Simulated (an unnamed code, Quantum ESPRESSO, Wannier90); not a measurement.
# straight Al chain, spacing 2.40 Å: Wannier functions and conductance, part 2 of 5

How many channels does the wire offer, and does a small Wannier basis get them right? The wire: straight Al chain, spacing 2.40 Å.

Quantum ESPRESSO 7.5 and Wannier90 3.1.0; plane-wave DFT, PBE, PseudoDojo norm-conserving pseudopotentials; cross-check by the unnamed code with PAW datasets.

So far. Step 2 (Self-consistent run): The run needed 8 iterations to bring the estimated error under 1e-07 Ry.

**4. Neighbour list from wannier90 -pp**

Level of this step: maximally localised Wannier functions and ballistic conductance; plane-wave DFT, PBE, PseudoDojo norm-conserving pseudopotentials (Wannier90).

The .win file sets projections and windows: states in the frozen window are kept exactly, the outer window gives room to disentangle.

wan.win

```
num_wann = 4
num_bands = 11
num_iter = 200
num_print_cycles = 20
conv_tol = 1e-8
conv_window = 5
guiding_centres = true
dis_num_iter = 1500
dis_conv_tol = 1e-8
dis_win_min = -13.7683
dis_win_max = 6.2317
dis_froz_max = -1.2683
search_shells = 120
fermi_energy = -2.7683

transport = true
transport_mode = bulk
one_dim_axis = z
dist_cutoff = 19.1
dist_cutoff_mode = one_dim
tran_win_min = -4.0
tran_win_max = 2.0
tran_energy_step = 0.02

bands_plot = true
bands_num_points = 96
begin kpoint_path
G 0.0 0.0 0.0 Z 0.0 0.0 0.5
end kpoint_path

begin projections
Al:s;p
end projections

begin unit_cell_cart
ang
  8.0000000000 0.0000000000 0.0000000000
  0.0000000000 8.0000000000 0.0000000000
  0.0000000000 0.0000000000 2.4000000000
end unit_cell_cart

begin atoms_frac
  Al 0.0000000000 0.0000000000 0.0000000000
end atoms_frac

mp_grid = 1 1 16
begin kpoints
  0.0 0.0 0.0000000000
  0.0 0.0 0.0625000000
  0.0 0.0 0.1250000000
  0.0 0.0 0.1875000000
  0.0 0.0 0.2500000000
  0.0 0.0 0.3125000000
  0.0 0.0 0.3750000000
  0.0 0.0 0.4375000000
  0.0 0.0 0.5000000000
  0.0 0.0 0.5625000000
  0.0 0.0 0.6250000000
  0.0 0.0 0.6875000000
  0.0 0.0 0.7500000000
  0.0 0.0 0.8125000000
  0.0 0.0 0.8750000000
  0.0 0.0 0.9375000000
end kpoints
```

Command:

```
$ OMP_NUM_THREADS=1 wannier90.x -pp wan > wan.pp.log
```

The program printed:

```text
+---------------------------------------------------+
             |                                                   |
             |                   WANNIER90                       |
             |                                                   |
             +---------------------------------------------------+
             |                                                   |
             |        Welcome to the Maximally-Localized         |
             |        Generalized Wannier Functions code         |
             |                             |
             |                                                   |
             |                                                   |
             |  Wannier90 Developer Group:                       |
             |    Giovanni Pizzi    (EPFL)                       |
             |    Valerio Vitale    (Cambridge)                  |
             |    David Vanderbilt  (Rutgers University)         |
             |    Nicola Marzari    (EPFL)                       |
             |    Ivo Souza         (Universidad del Pais Vasco) |
             |    Arash A. Mostofi  (Imperial College London)    |
             |    Jonathan R. Yates (University of Oxford)       |
             |                                                   |
             |  For the full list of Wannier90 3.x authors,      |
             |  please check the code documentation and the      |
             |  README on the GitHub page of the code            |
             |                                                   |
             |                                                   |
             |  Please cite                                      |
             |                                                   |
             |  [ref] "Wannier90 as a community code:            |
             |        new features and applications",            |
             |        G. Pizzi et al., J. Phys. Cond. Matt. 32,  |
             |        165902 (2020).                             |
             |            |
             |                                                   |
             |  in any publications arising from the use of      |
             |  this code. For the method please cite            |
             |                                                   |
             |  [ref] "Maximally Localized Generalised Wannier   |
             |         Functions for Composite Energy Bands"     |
             |         N. Marzari and D. Vanderbilt              |
             |         Phys. Rev. B 56 12847 (1997)              |
             |                                                   |
             |  [ref] "Maximally Localized Wannier Functions     |
             |         for Entangled Energy Bands"               |
             |         I. Souza, N. Marzari and D. Vanderbilt    |
             |         Phys. Rev. B 65 035109 (2001)             |
             |                                                   |
             |                                                   |
             | Copyright (c) 1996-2020                           |
             |        The Wannier90 Developer Group and          |
             |        individual contributors                    |
             |                                                   |
             |      Release: 3.1.0        5th March    2020      |
             |                                                   |
             | This program is free software; you can            |
             | redistribute it and/or modify it under the terms  |
             | of the GNU General Public License as published by |
             | the Free Software Foundation; either version 2 of |
             | the License, or (at your option) any later version|
             |                                                   |
             | This program is distributed in the hope that it   |
             | will be useful, but WITHOUT ANY WARRANTY; without |
             | even the implied warranty of MERCHANTABILITY or   |
             | FITNESS FOR A PARTICULAR PURPOSE. See the GNU     |
             | General Public License for more details.          |
             |                                                   |
             | You should have received a copy of the GNU General|
             | Public License along with this program; if not,   |
             | write to the Free Software Foundation, Inc.,      |
             | 675 Mass Ave, Cambridge, MA 02139, USA.           |
             |                                                   |
             +---------------------------------------------------+
             +---------------------------------------------------+

 ******************************************************************************
 * -> Using CODATA 2006 constant values                                       *
 *    (                      *
 * -> Using Bohr value from CODATA                                            *
 ******************************************************************************

 Running in serial (with parallel executable)

                                    ------
                                    SYSTEM
                                    ------

                              Lattice Vectors (Ang)
                    a_1     8.000000   0.000000   0.000000
                    a_2     0.000000   8.000000   0.000000
                    a_3     0.000000   0.000000   2.400000

                   Unit Cell Volume:     153.60000  (Ang^3)

                        Reciprocal-Space Vectors (Ang^-1)
                    b_1     0.785398   0.000000   0.000000
                    b_2     0.000000   0.785398   0.000000
                    b_3     0.000000   0.000000   2.617994

 *----------------------------------------------------------------------------*
 |   Site       Fractional Coordinate          Cartesian Coordinate (Ang)     |
 +----------------------------------------------------------------------------+
 | Al   1   0.00000   0.00000   0.00000   |    0.00000   0.00000   0.00000    |
 *----------------------------------------------------------------------------*
                                ------------
                                K-POINT GRID
                                ------------

             Grid size =  1 x  1 x 16      Total points =   16

 *---------------------------------- MAIN ------------------------------------*
 |  Number of Wannier Functions               :                 4             |
 |  Number of Objective Wannier Functions     :                 4             |
[...]
|  Write on-site energies <0n|H|0n> to file  :                 F             |
 |  Use guiding centre to control phases      :                 T             |
 |  Use phases for initial projections        :                 F             |
 |  Iterations before starting guiding centres:                 0             |
 |  Iterations between using guiding centres  :                 1             |
 *----------------------------------------------------------------------------*
 *------------------------------- DISENTANGLE --------------------------------*
 |  Using band disentanglement                :                 T             |
 |  Total number of iterations                :              1500             |
 |  Mixing ratio                              :             0.500             |
 |  Convergence tolerence                     :         1.000E-08             |
 |  Convergence window                        :                 3             |
 *----------------------------------------------------------------------------*
 *-------------------------------- PLOTTING ----------------------------------*
 |  Plotting interpolated bandstructure       :                 T             |
 |   Number of K-path sections                :                 1             |
 |   Divisions along first K-path section     :                96             |
 |   Output format                            :           gnuplot             |
 |   Output mode                              :               s-k             |
 *----------------------------------------------------------------------------*
 |   K-space path sections:                                                   |
 |    From: G       0.000  0.000  0.000     To: Z       0.000  0.000  0.500   |
 *----------------------------------------------------------------------------*
 *------------------------------- TRANSPORT ----------------------------------*
 |  Transport mode                            :              bulk             |
 |   Hamiltonian from external files          :                 F             |
 |   System extended in                       :                 z             |
 |   Centre of the unit cell to which WF are translated (fract. coords):      |
 |                                       0.000000,    0.000000,    0.000000   |
 |  Fermi energy (eV)                         :            -2.768             |
 *----------------------------------------------------------------------------*

 *---------------------------------- K-MESH ----------------------------------*
 +----------------------------------------------------------------------------+
 |                    Distance to Nearest-Neighbour Shells                    |
 |                    ------------------------------------                    |
 |          Shell             Distance (Ang^-1)          Multiplicity         |
 |          -----             -----------------          ------------         |
 |             1                   0.163625                      2            |
 |             2                   0.327249                      2            |
 |             3                   0.490874                      2            |
 |             4                   0.654498                      2            |
 |             5                   0.785398                      4            |
 |             6                   0.802261                      8            |
 |             7                   0.818123                      2            |
 |             8                   0.850848                      8            |
 |             9                   0.926179                      8            |
 |            10                   0.981748                      2            |
 |            11                   1.022359                      8            |
 |            12                   1.110721                      4            |
 |            13                   1.122708                      8            |
 |            14                   1.134097                      8            |
 |            15                   1.145372                      2            |
 |            16                   1.157926                      8            |
[...]
|           113                   2.850640                     16            |
 |           114                   2.859080                      8            |
 |           115                   2.868615                      8            |
 |           116                   2.874023                     16            |
 |           117                   2.886479                     16            |
 |           118                   2.887407                     16            |
 |           119                   2.890372                      8            |
 |           120                   2.906445                     16            |
 +----------------------------------------------------------------------------+
 | The b-vectors are chosen automatically                                     |
 | The following shells are used:   1,  5                                     |
 +----------------------------------------------------------------------------+
 |                        Shell   # Nearest-Neighbours                        |
 |                        -----   --------------------                        |
 |                          1               2                                 |
 |                          5               4                                 |
 +----------------------------------------------------------------------------+
 | Completeness relation is fully satisfied [Eq. (B1), PRB 56, 12847 (1997)]  |
 +----------------------------------------------------------------------------+
 |                  b_k Vectors (Ang^-1) and Weights (Ang^2)                  |
 |                  ----------------------------------------                  |
 |            No.         b_k(x)      b_k(y)      b_k(z)        w_b           |
 |            ---        --------------------------------     --------        |
 |             1         0.000000    0.000000    0.163625    18.675521        |
 |             2         0.000000    0.000000   -0.163625    18.675521        |
 |             3         0.785398    0.000000    0.000000     0.810569        |
 |             4         0.000000    0.785398    0.000000     0.810569        |
 |             5         0.000000   -0.785398    0.000000     0.810569        |
 |             6        -0.785398    0.000000    0.000000     0.810569        |
 +----------------------------------------------------------------------------+
 |                           b_k Directions (Ang^-1)                          |
 |                           -----------------------                          |
 |            No.           x           y           z                         |
 |            ---        --------------------------------                     |
 |             1         0.000000    0.000000    0.163625                     |
 |             2         0.785398    0.000000    0.000000                     |
 |             3         0.000000    0.785398    0.000000                     |
 +----------------------------------------------------------------------------+

 *============================================================================*

 Starting a new Wannier90 calculation ...

 Exiting... wan.nnkp written.
```

**5. Overlaps and projections**

pw2wannier90.x computes the overlaps between neighbouring k-points and the projections.

wan.p2w.in

```
&inputpp
  prefix = 'nscf'
  outdir = './out'
  seedname = 'wan'
  write_mmn = .true.
  write_amn = .true.
  write_unk = .false.
/
```

Command:

```
$ OMP_NUM_THREADS=1 mpirun -n 2 pw2wannier90.x -in wan.p2w.in > wan.p2w.out
```

The program printed:

```text
[banner, memory and clock lines left out]
Program PW2WANNIER v.7.5 starts

          URL

     Reading nscf_save data

     ./out/nscf.save/

     IMPORTANT: XC functional enforced from input :
     Exchange-correlation= PBE
                           (   1   4   3   4   0   0   0)
     Any further DFT definition will be discarded
     Please, verify this is what you really want

     Reading collected, re-writing distributed wavefunctions

      Spin CASE ( default = unpolarized )

  Wannier mode is: standalone

  -----------------
  *** Reading nnkp
  -----------------

  Checking info from wannier.nnkp file

  - Real lattice is ok
  - Reciprocal lattice is ok
  - K-points are ok
  - Number of wannier functions is ok (  4)
  - All guiding functions are given

  Projections:
    0.000000    0.000000    0.000000  0  1  1    1.000000
    0.000000    0.000000    0.000000  1  1  1    1.000000
    0.000000    0.000000    0.000000  1  2  1    1.000000
    0.000000    0.000000    0.000000  1  3  1    1.000000

  Reading data about k-point neighbours

  All neighbours are found

  Opening pp-files

  *** Compute  A projections

  Number of local k points =       16
       1       2       3       4       5       6       7       8       9      10
      11      12      13      14      15      16
  AMN calculated

  ---------------
  *** Compute  M
  ---------------

  Number of local k points =       16
       1       2       3       4       5       6       7       8       9      10
      11      12      13      14      15      16
  MMN calculated

  *** Orbital terms are not computed

  *** SHC terms are not computed

  ----------------
  *** Write bands
  ----------------

  *** Plot info is not printed

  *** Parity info is not printed

  ------------
  *** Stop pp
  ------------

     Internal routines:
```

Hardware: 2 MPI ranks.

[end of part 2 of 5]

[Logs are printed without paths, hosts, clocks, repeated set-up lines and the standing remarks that a program may print on its own settings, such as how far it seeks lower states.]

[Hosts, paths, dates, database ids (printed as entryN), source tags and the programs' standing remarks are cut or masked in the printed files.]

[Maps of the electrostatic potential energy from the unnamed code leave out the sawtooth potential of an applied field or a dipole correction, so their vacuum need not be flat; planar profiles and work functions include it.]
